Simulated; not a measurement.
Computed results, one entry a study.

```
! title: BeInCl3 (model cell, started as cubic perovskite with Be in the octahedra): phonons and vibrational spectra
! method: DFT PBEsol, scalar-relativistic, plane waves, PAW; PAW set soft_1
! program: unnamed code
! settings of one run: cutoff 420 eV, 8×8×8 k-mesh, 4×4×4 q-mesh, fixed occupations, PAW set soft 1
! cost: 5 runs, 13 min in all on 4 threads of Arm Neoverse V1, shared host (the runs of this entry)
! notes: The structure was built from a prototype and need not be the compound’s stable phase. The program’s warnings: vibrations at or below zero. The PAW files were made for PBE and serve the other functionals too. The starting cell was built on a prototype and not taken from a measurement, so the phase need not exist. With the macroscopic field of the longitudinal modes the top of the zone-centre spectrum lies at 228 cm⁻¹, against 221 cm⁻¹ without it. These are harmonic frequencies at zero temperature: anharmonic shifts, linewidths and thermal expansion are left out.
! space group after relaxation (within 0.01 Å): Pm-3m
! volume per atom: 19.3 Å³
! gap on the k-mesh: 1.69 eV
! highest optical mode at the zone centre (no LO-TO term): 221 cm⁻¹
! top of the zone-centre spectrum with the field: 228 cm⁻¹
! lowest optical zone-centre mode: -289 cm⁻¹
! mean high-frequency dielectric constant: 5.73
! largest Born charge (third of the trace): 2.82 e
! lowest mode on the q mesh (acoustic modes at Γ apart): -289 cm⁻¹
! highest frequency on the path or at a solved wavevector: 361 cm⁻¹
! imaginary modes on the 4×4×4 q mesh: yes
CELL_PARAMETERS angstrom
4.58557 0.00000 0.00000
0.00000 4.58557 0.00000
0.00000 0.00000 4.58557
ATOMIC_POSITIONS crystal
In 0.00000 0.00000 0.00000
Be 0.50000 0.50000 0.50000
Cl 0.50000 0.50000 0.00000
Cl 0.50000 0.00000 0.50000
Cl 0.00000 0.50000 0.50000
```

[Logs are printed without paths, hosts, clocks, repeated set-up lines and the standing remarks that a program may print on its own settings, such as how far it seeks lower states.]

[Hosts, paths, dates, database ids (printed as entryN), source tags and the programs' standing remarks are cut or masked in the printed files.]
